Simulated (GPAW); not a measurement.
# Does TiZn15Te16 (ZnTe32 Ti1) carry moments in GPAW?

Aim: find out whether TiZn15Te16 (ZnTe32 Ti1) carries moments when they start parallel, and what they gain.

Method: PBE; plane waves with GPAW's PAW setups, scalar-relativistic, in GPAW 26.7.0.

## 1. Starting point

It takes space group P-42m (No. 111, tetragonal). Conventional cell: a = 12.208 Å, b = 12.208 Å, c = 6.104 Å, α = 90.00°, β = 90.00°, γ = 90.00°. Ti has 4 Te at 2.64 Å nearest. Nearest to Te lie 1 Ti at 2.64 Å and 3 Zn at 2.64 Å. Nearest to Zn lie 4 Te at 2.64 Å. Nearest to Te lie 4 Zn at 2.64 Å. Te has 4 Zn at 2.64 Å nearest. substitutional dopants on the host's lattice, its constants typed without a cited source, atoms not relaxed. Farther neighbours and most contacts between anions are not listed.

The cell is a made-up one and need not be a known phase.

## 2. Run 1 (ferro +)

Parallel moments need no larger cell; this start tests for a ferromagnetic state only.

The input, order1.py:

```python
import json
import numpy as np
from ase import Atoms
from ase.parallel import paropen, parprint
from gpaw import GPAW

atoms = Atoms(['Ti', 'Te', 'Zn', 'Te', 'Zn', 'Te', 'Zn', 'Te', 'Zn', 'Te', 'Zn', 'Te', 'Zn', 'Te', 'Zn', 'Te', 'Zn', 'Te', 'Zn', 'Te', 'Zn', 'Te', 'Zn', 'Te', 'Zn', 'Te', 'Zn', 'Te', 'Zn', 'Te', 'Zn', 'Te'],
    cell=[[12.208, 0.0, 0.0],
         [0.0, 12.208, 0.0],
         [0.0, 0.0, 6.104]],
    scaled_positions=[[0.0, 0.0, 0.0],
         [0.125, 0.125, 0.25],
         [0.0, 0.25, 0.5],
         [0.125, 0.375, 0.75],
         [0.25, 0.0, 0.5],
         [0.375, 0.125, 0.75],
         [0.25, 0.25, 0.0],
         [0.375, 0.375, 0.25],
         [0.0, 0.5, 0.0],
         [0.125, 0.625, 0.25],
         [0.0, 0.75, 0.5],
         [0.125, 0.875, 0.75],
         [0.25, 0.5, 0.5],
         [0.375, 0.625, 0.75],
         [0.25, 0.75, 0.0],
         [0.375, 0.875, 0.25],
         [0.5, 0.0, 0.0],
         [0.625, 0.125, 0.25],
         [0.5, 0.25, 0.5],
         [0.625, 0.375, 0.75],
         [0.75, 0.0, 0.5],
         [0.875, 0.125, 0.75],
         [0.75, 0.25, 0.0],
         [0.875, 0.375, 0.25],
         [0.5, 0.5, 0.0],
         [0.625, 0.625, 0.25],
         [0.5, 0.75, 0.5],
         [0.625, 0.875, 0.75],
         [0.75, 0.5, 0.5],
         [0.875, 0.625, 0.75],
         [0.75, 0.75, 0.0],
         [0.875, 0.875, 0.25]],
    pbc=True,
    magmoms=[1.0, 0.0, 0.0, 0.0, 0.0, 0.0, 0.0, 0.0, 0.0, 0.0, 0.0, 0.0, 0.0, 0.0, 0.0, 0.0, 0.0, 0.0, 0.0, 0.0, 0.0, 0.0, 0.0, 0.0, 0.0, 0.0, 0.0, 0.0, 0.0, 0.0, 0.0, 0.0])
atoms.calc = GPAW(mode={'name': 'pw', 'ecut': 450},
    xc='PBE',
    kpts={'size': (3, 3, 5), 'gamma': True},
    occupations={'name': 'fermi-dirac', 'width': 0.05},
    convergence={'density': 1e-05, 'energy': 1e-05},
    maxiter=200,
    mixer={'name': 'pulay', 'beta': 0.05, 'nmaxold': 6, 'weight': 50},
    symmetry={'tolerance': 1e-4},
    txt='order1.txt')
e = atoms.get_potential_energy(force_consistent=True)
res = {'free_energy': e, 'energy_sigma0': atoms.get_potential_energy(), 'fermi_energy': atoms.calc.get_fermi_level()}
res['moments'] = atoms.get_magnetic_moments().tolist()
res['total'] = atoms.get_magnetic_moment()
parprint('site moments (muB):', np.round(res['moments'], 3))
parprint(f"total moment: {res['total']:.3f} muB")
parprint(f'free energy: {e:.6f} eV')
atoms.calc.write('order1.gpw')
with paropen('results.json', 'w') as f:
    json.dump(res, f)
```

The run is started by

```
OMP_NUM_THREADS=1 mpirun -n 4 gpaw python order1.py > order1.log
```

Numbers of over 12 decimals in the logs are rounded to 6 here.

Log:

```text
site moments (muB): [ 1.187e+00 -1.300e-02  1.800e-02  2.000e-03  1.800e-02  2.000e-03
  1.000e-02  1.000e-03  1.000e-03  2.000e-03  1.800e-02 -1.300e-02
  1.000e-03  1.000e-03  1.000e-02  2.000e-03  1.000e-03  2.000e-03
  1.000e-03  1.000e-03  1.800e-02 -1.300e-02  1.000e-02  2.000e-03
  1.000e-03  1.000e-03  1.000e-03  2.000e-03  1.000e-03  2.000e-03
  1.000e-02 -1.300e-02]
total moment: 1.988 muB
free energy: -89.512406 eV

--- order1.txt ---
Input parameters:
  mode=PW(ecut=450),
  convergence={'density': 1e-05, 'energy': 1e-05},
  kpts=MonkhorstPack(size=(3, 3, 5), gamma=True),
  maxiter=200,
  mixer=Pulay(name='pulay', nmaxold=6, beta=0.05, weight=50, sigma=0.015, g_ss=None),
  occupations=Occupations(name='fermi-dirac', width=0.05),
  symmetry=Symmetry(tolerance=0.0001),
  xc=XC(name='PBE')

Diagonalizing LCAO Hamiltonian
Converting LCAO to pw mode
        .-----------------------------.
       /|                             |
      / |                             |
     /  |  Te             Te          |
    /   |        Te             Te    |
   /  Zn|            Zn               |
  /    Te         Te  Te         Te   |
 *      .---Zn-------------Zn---------.
 |     / Te  Te         Te  Te       /
 | Zn /       Zn  Zn         Zn     /
 |   Zn  Zn    Te  Zn   Zn    Te   /
 |  / Te             Te           /
 | /      Zn             Zn      /
 |/                             /
 Ti-------------Zn-------------*

Atoms  # Å, Bohr magnetons
|    | symbol |         x |         y |        z |    initial magnetic moments |
|----|--------|-----------|-----------|----------|-----------------------------|
|  0 |     Ti |  0.000000 |  0.000000 | 0.000000 | ( 0.0000,  0.0000,  1.0000) |
|  1 |     Te |  1.526000 |  1.526000 | 1.526000 | ( 0.0000,  0.0000,  0.0000) |
|  2 |     Zn |  0.000000 |  3.052000 | 3.052000 | ( 0.0000,  0.0000,  0.0000) |
|  3 |     Te |  1.526000 |  4.578000 | 4.578000 | ( 0.0000,  0.0000,  0.0000) |
|  4 |     Zn |  3.052000 |  0.000000 | 3.052000 | ( 0.0000,  0.0000,  0.0000) |
|  5 |     Te |  4.578000 |  1.526000 | 4.578000 | ( 0.0000,  0.0000,  0.0000) |
|  6 |     Zn |  3.052000 |  3.052000 | 0.000000 | ( 0.0000,  0.0000,  0.0000) |
|  7 |     Te |  4.578000 |  4.578000 | 1.526000 | ( 0.0000,  0.0000,  0.0000) |
|  8 |     Zn |  0.000000 |  6.104000 | 0.000000 | ( 0.0000,  0.0000,  0.0000) |
|  9 |     Te |  1.526000 |  7.630000 | 1.526000 | ( 0.0000,  0.0000,  0.0000) |
| 10 |     Zn |  0.000000 |  9.156000 | 3.052000 | ( 0.0000,  0.0000,  0.0000) |
| 11 |     Te |  1.526000 | 10.682000 | 4.578000 | ( 0.0000,  0.0000,  0.0000) |
| 12 |     Zn |  3.052000 |  6.104000 | 3.052000 | ( 0.0000,  0.0000,  0.0000) |
| 13 |     Te |  4.578000 |  7.630000 | 4.578000 | ( 0.0000,  0.0000,  0.0000) |
| 14 |     Zn |  3.052000 |  9.156000 | 0.000000 | ( 0.0000,  0.0000,  0.0000) |
| 15 |     Te |  4.578000 | 10.682000 | 1.526000 | ( 0.0000,  0.0000,  0.0000) |
| 16 |     Zn |  6.104000 |  0.000000 | 0.000000 | ( 0.0000,  0.0000,  0.0000) |
| 17 |     Te |  7.630000 |  1.526000 | 1.526000 | ( 0.0000,  0.0000,  0.0000) |
| 18 |     Zn |  6.104000 |  3.052000 | 3.052000 | ( 0.0000,  0.0000,  0.0000) |
| 19 |     Te |  7.630000 |  4.578000 | 4.578000 | ( 0.0000,  0.0000,  0.0000) |
| 20 |     Zn |  9.156000 |  0.000000 | 3.052000 | ( 0.0000,  0.0000,  0.0000) |
| 21 |     Te | 10.682000 |  1.526000 | 4.578000 | ( 0.0000,  0.0000,  0.0000) |
| 22 |     Zn |  9.156000 |  3.052000 | 0.000000 | ( 0.0000,  0.0000,  0.0000) |
| 23 |     Te | 10.682000 |  4.578000 | 1.526000 | ( 0.0000,  0.0000,  0.0000) |
| 24 |     Zn |  6.104000 |  6.104000 | 0.000000 | ( 0.0000,  0.0000,  0.0000) |
| 25 |     Te |  7.630000 |  7.630000 | 1.526000 | ( 0.0000,  0.0000,  0.0000) |
| 26 |     Zn |  6.104000 |  9.156000 | 3.052000 | ( 0.0000,  0.0000,  0.0000) |
| 27 |     Te |  7.630000 | 10.682000 | 4.578000 | ( 0.0000,  0.0000,  0.0000) |
| 28 |     Zn |  9.156000 |  6.104000 | 3.052000 | ( 0.0000,  0.0000,  0.0000) |
| 29 |     Te | 10.682000 |  7.630000 | 4.578000 | ( 0.0000,  0.0000,  0.0000) |
| 30 |     Zn |  9.156000 |  9.156000 | 0.000000 | ( 0.0000,  0.0000,  0.0000) |
| 31 |     Te | 10.682000 | 10.682000 | 1.526000 | ( 0.0000,  0.0000,  0.0000) |

Unit cell  # Å
| periodic |         x |         y |        z |   lengths |    angles |
|----------|-----------|-----------|----------|-----------|-----------|
|      yes | 12.208000 |  0.000000 | 0.000000 | 12.208000 | 90.000000 |
|      yes |  0.000000 | 12.208000 | 0.000000 | 12.208000 | 90.000000 |
|      yes |  0.000000 |  0.000000 | 6.104000 |  6.104000 | 90.000000 |

Number of symmetries: 8

BZ-sampling:
  Number of BZ points: 45
  Number of IBZ points: 9

  Monkhorst-Pack size: [3, 3, 5]
  Monkhorst-Pack shift: [0, 0, 0]

K-points  # in reciprocal-cell coordinates
|   |                                coordinates |     weight |
|---|--------------------------------------------|------------|
| 0 | (  0.00000000,   0.00000000,   0.00000000) | 0.02222222 |
| 1 | (  0.00000000,   0.00000000,   0.20000000) | 0.04444444 |
| 2 | (  0.00000000,   0.00000000,   0.40000000) | 0.04444444 |
| 3 | (  0.33333333,   0.00000000,   0.00000000) | 0.08888889 |
| 4 | (  0.33333333,   0.00000000,   0.20000000) | 0.17777778 |
| 5 | (  0.33333333,   0.00000000,   0.40000000) | 0.17777778 |
| 6 | (  0.33333333,   0.33333333,   0.00000000) | 0.08888889 |
| 7 | (  0.33333333,   0.33333333,   0.20000000) | 0.17777778 |
| 8 | (  0.33333333,   0.33333333,   0.40000000) | 0.17777778 |

Plane wave coefficients: 19760
Cutoff: 450.000000 eV

Spin-components: 2 (collinear spins)
Bands:           178
Projectors:      176
Spin-degeneracy: 1
Datatype:        complex128

Parallelization:
  kpt:    4
  domain: 1
  band:   1

Density:
  Valence electrons: 288.0
  Components: 2
  Grid points: [60 60 30]
  Charge: 0.0  # |e|

Potential:
  Grid points: [60 60 30]

species:
  Ti:
    name:    Titanium
    Z:       22.0
    valence: 12
    core:    10
    charge:  0.0  # [|e|]
    compensation charges:
      type: gauss
      rc: 0.38  # [Å]
      lmax: 2
    cutoffs:
      filter: 2.23  # [Å]
      core: 1.02  # [Å]
    projectors
    | kind |    occ | energy [eV] | rcut [Å] |
    |------|--------|-------------|----------|
    |   3s |  2.000 |     -62.623 |    1.270 |
    |   4s |  2.000 |      -4.466 |    1.270 |
    |   3p |  6.000 |     -38.862 |    1.058 |
    |   4p |  0.000 |      -1.466 |    1.058 |
    |   3d |  2.000 |      -4.258 |    1.058 |
    |    d |        |      22.953 |    1.058 |

    Using partial waves for Ti as LCAO basis

  Te:
    name:    Tellurium
    Z:       52.0
    valence: 6
    core:    46
    charge:  0.0  # [|e|]
    compensation charges:
      type: gauss
      rc: 0.36  # [Å]
      lmax: 2
    cutoffs:
      filter: 2.09  # [Å]
      core: 3.17  # [Å]
    projectors
    | kind |    occ | energy [eV] | rcut [Å] |
    |------|--------|-------------|----------|
    |   5s |  2.000 |     -15.089 |    1.180 |
    |   5p |  4.000 |      -5.955 |    1.196 |
    |    s |        |      12.123 |    1.180 |
    |    p |        |      21.256 |    1.196 |
    |    d |        |       0.000 |    1.238 |

    Using partial waves for Te as LCAO basis

  Zn:
    name:    Zinc
    Z:       30.0
    valence: 12
    core:    18
    charge:  0.0  # [|e|]
    compensation charges:
      type: gauss
      rc: 0.37  # [Å]
      lmax: 2
    cutoffs:
      filter: 2.14  # [Å]
      core: 2.28  # [Å]
    projectors
    | kind |    occ | energy [eV] | rcut [Å] |
    |------|--------|-------------|----------|
    |   4s |  2.000 |      -5.977 |    1.286 |
    |   4p |  0.000 |      -1.117 |    1.270 |
    |   3d | 10.000 |     -10.142 |    1.180 |
    |    s |        |      21.234 |    1.286 |
    |    p |        |      26.095 |    1.270 |
    |    d |        |      17.070 |    1.180 |

    Using partial waves for Zn as LCAO basis

Reference energy: -3712794.849017  # eV

eigensolver:
  PPCG
  Converge bands: occupied
  niter=2

density mixing:
  Pulay-Mixer
  Linear mixing parameters: 0.05
  Old densities: 6
  Fourier metric: weight=50, sigma=0.015

occupation numbers:
  Fermi-Dirac:
    width: 0.0500  # eV

poisson solver:
  ecut: 3600.000000  # eV

xc functional:
  name: PBE with 2 nearest neighbor stencil

convergence criteria:
- Maximum integral of absolute [dens]ity change: 1e-05 electrons / valence electron
- Maximum [total energy] change in last 3 cyles: 1e-05 eV / valence electron
- Maximum integral of absolute [eigenst]ate change: 4e-08 eV^2 / valence electron
maximum number of iterations: 200

SCF iterations
|iter     |      energy | eigst |  dens |  magmom |
|---------|-------------|-------|-------|---------|
|iter:   1|       0s |  -91.682201 | +1.26 |       |  +0.9999|
|iter:   2|      56s |  -90.941624 | +0.29 | -1.24 |  +1.0476|
|iter:   3|     113s |  -89.959503 | -0.43 | -1.31 |  +1.1446|
|iter:   4|     170s |  -89.377870 | -0.73 | -1.38 |  +1.3128|
|iter:   5|     227s |  -89.408670 | -0.90 | -1.50 |  +1.4954|
|iter:   6|     285s |  -89.426415 | -1.61 | -1.64 |  +1.6121|
|iter:   7|     341s |  -89.516263 | -1.53 | -1.77 |  +1.8753|
|iter:   8|     400s |  -89.492191 | -1.88 | -2.20 |  +1.8509|
|iter:   9|     457s |  -89.506785 | -2.15 | -2.24 |  +1.9330|
|iter:  10|     514s |  -89.507983 | -2.79 | -2.61 |  +1.9504|
|iter:  11|     571s |  -89.508244c| -2.62 | -2.73 |  +1.9712|
|iter:  12|     628s |  -89.508438c| -3.47 | -3.13 |  +1.9717|
|iter:  13|     685s |  -89.508707c| -3.83 | -3.16 |  +1.9733|
|iter:  14|     741s |  -89.509489c| -3.71 | -3.23 |  +1.9827|
|iter:  15|     797s |  -89.509600c| -4.21 | -3.58 |  +1.9849|
|iter:  16|     853s |  -89.509664c| -4.53 | -3.65 |  +1.9856|
|iter:  17|     909s |  -89.509710c| -4.78 | -3.75 |  +1.9862|
|iter:  18|     964s |  -89.509750c| -4.89 | -3.87 |  +1.9875|
|iter:  19|    1019s |  -89.509758c| -5.32 | -4.03 |  +1.9875|
|iter:  20|    1077s |  -89.509763c| -5.64 | -4.12 |  +1.9871|
|iter:  21|    1133s |  -89.509777c| -5.74 | -4.27 |  +1.9873|
|iter:  22|    1185s |  -89.509782c| -5.99 | -4.46 |  +1.9876|
|iter:  23|    1237s |  -89.509788c| -6.08 | -4.57 |  +1.9879|
|iter:  24|    1290s |  -89.509788c| -6.56 | -4.75 |  +1.9878|
|iter:  25|    1343s |  -89.509788c| -6.84 | -4.81 |  +1.9877|
|iter:  26|    1369s |  -89.509788c| -7.73c| -4.98 |  +1.9877|
|iter:  27|    1421s |  -89.509789c| -7.58c| -5.05c|  +1.9876|

Converged in 27 steps
Energy contributions relative to reference atoms: (reference = -3712794.849017)

Energy contributions:
  Kinetic:         220.248529
  Coulomb:        -190.951513
  Zero:              2.243212
  External:          0.000000
  Xc:             -121.047400
  Entropy:          -0.005234
  Spinorbit:         0.000000
  ----------------------------
  Free energy:     -89.512406
  Extrapolated:    -89.509789

dipole moment: (-108.182033, -108.182033, -100.566380)  # |e|*Ang

Total magnetic moment: (0.000000, 0.000000, 1.987594)

Local magnetic moments
|        x |        y |         z |
|----------|----------|-----------|
| 0.000000 | 0.000000 |  1.186749 |  # Ti   0
| 0.000000 | 0.000000 | -0.013042 |  # Te   1
| 0.000000 | 0.000000 |  0.018068 |  # Zn   2
| 0.000000 | 0.000000 |  0.002217 |  # Te   3
| 0.000000 | 0.000000 |  0.018068 |  # Zn   4
| 0.000000 | 0.000000 |  0.002217 |  # Te   5
| 0.000000 | 0.000000 |  0.009741 |  # Zn   6
| 0.000000 | 0.000000 |  0.000648 |  # Te   7
| 0.000000 | 0.000000 |  0.001421 |  # Zn   8
| 0.000000 | 0.000000 |  0.002217 |  # Te   9
| 0.000000 | 0.000000 |  0.018068 |  # Zn  10
| 0.000000 | 0.000000 | -0.013042 |  # Te  11
| 0.000000 | 0.000000 |  0.000710 |  # Zn  12
| 0.000000 | 0.000000 |  0.000648 |  # Te  13
| 0.000000 | 0.000000 |  0.009741 |  # Zn  14
| 0.000000 | 0.000000 |  0.002217 |  # Te  15
[...]
| 0.000000 | 0.000000 |  0.009741 |  # Zn  22
| 0.000000 | 0.000000 |  0.002217 |  # Te  23
| 0.000000 | 0.000000 |  0.001406 |  # Zn  24
| 0.000000 | 0.000000 |  0.000648 |  # Te  25
| 0.000000 | 0.000000 |  0.000710 |  # Zn  26
| 0.000000 | 0.000000 |  0.002217 |  # Te  27
| 0.000000 | 0.000000 |  0.000710 |  # Zn  28
| 0.000000 | 0.000000 |  0.002217 |  # Te  29
| 0.000000 | 0.000000 |  0.009741 |  # Zn  30
| 0.000000 | 0.000000 | -0.013042 |  # Te  31

Fermi level: 5.380
Eigenvalues  # (at kpt = [0.000, 0.000, 0.000])
| band index |      eig [eV] | occ [0-1] |      eig [eV] | occ [0-1] |
|------------|---------------|-----------|---------------|-----------|
|          0 |       -52.139 |     1.000 |       -50.877 |     1.000 |
|        ... |               |           |               |           |
|        136 |         2.978 |     1.000 |         3.050 |     1.000 |
|        137 |         3.054 |     1.000 |         3.080 |     1.000 |
|        138 |         3.054 |     1.000 |         3.080 |     1.000 |
|        139 |         3.120 |     1.000 |         3.125 |     1.000 |
|        140 |         3.871 |     1.000 |         3.910 |     1.000 |
|        141 |         3.887 |     1.000 |         3.920 |     1.000 |
|        142 |         3.887 |     1.000 |         3.920 |     1.000 |
|        143 |         4.848 |     1.000 |         5.428 |     0.278 |
|        144 |         4.884 |     1.000 |         5.848 |     0.000 |
|        145 |         5.405 |     0.377 |         5.899 |     0.000 |
|        146 |         5.894 |     0.000 |         6.189 |     0.000 |
|        147 |         5.977 |     0.000 |         6.242 |     0.000 |
|        148 |         5.977 |     0.000 |         6.242 |     0.000 |
|        149 |         6.466 |     0.000 |         6.474 |     0.000 |
|        150 |         6.524 |     0.000 |         6.624 |     0.000 |
|        151 |         6.588 |     0.000 |         6.696 |     0.000 |
|        ... |               |           |               |           |
|        177 |         9.364 |     0.000 |         9.466 |     0.000 |

Gap: 0.183 eV
Transition (v -> c):
  (s=0, k=2, n=144, [0.00, 0.00, 0.40]) -> (s=0, k=0, n=145, [0.00, 0.00, 0.00])
Direct/indirect transitions are different
Direct gap: 0.521 eV
Transition at: (s=0, k=0, n=144, [0.00, 0.00, 0.00])
```

Run time: 25 min. Hardware: 4 MPI ranks of Arm Neoverse V1, shared host; peak memory 3.4 GiB.

Spin moment in the augmentation sphere by element, in μB:

```
element  atoms  mean  spread (r.m.s.)  least  largest
     Ti      1  1.19             0.00   1.19     1.19
     Te     16  0.00             0.01  -0.01     0.00
     Zn     15  0.01             0.01   0.00     0.02
```

The atoms farthest from the mean of their element:

```
atom         x, y, z (Å)  spin moment in the augmentation sphere (μB)
 Te2    1.53, 1.53, 1.53                                        -0.01
Te12   1.53, 10.68, 4.58                                        -0.01
Te32  10.68, 10.68, 1.53                                        -0.01
Te22   10.68, 1.53, 4.58                                        -0.01
Zn11    0.00, 9.16, 3.05                                         0.02
Zn21    9.16, 0.00, 3.05                                         0.02
 Zn5    3.05, 0.00, 3.05                                         0.02
 Zn3    0.00, 3.05, 3.05                                         0.02
```

Read from the output:

| Item | Value |
| --- | --- |
| magnetization | 1.988 μB |
| final state | ferromagnetic |

After 27 cycles the largest moment stands at 1.19 μB.

[end of part 1 of 2]

[Logs and program files are shortened in this print: banners, set-up blocks, solver, clock and traceback lines can be left out without a mark of their own.]

[Logs are printed without paths, hosts, clocks, repeated set-up lines and the standing remarks that a program may print on its own settings, such as how far it seeks lower states.]

[Hosts, paths, dates, database ids (printed as entryN), source tags and the programs' standing remarks are cut or masked in the printed files.]

[Where a cell is said to come from a database of computed structures, the database is the Materials Project.]
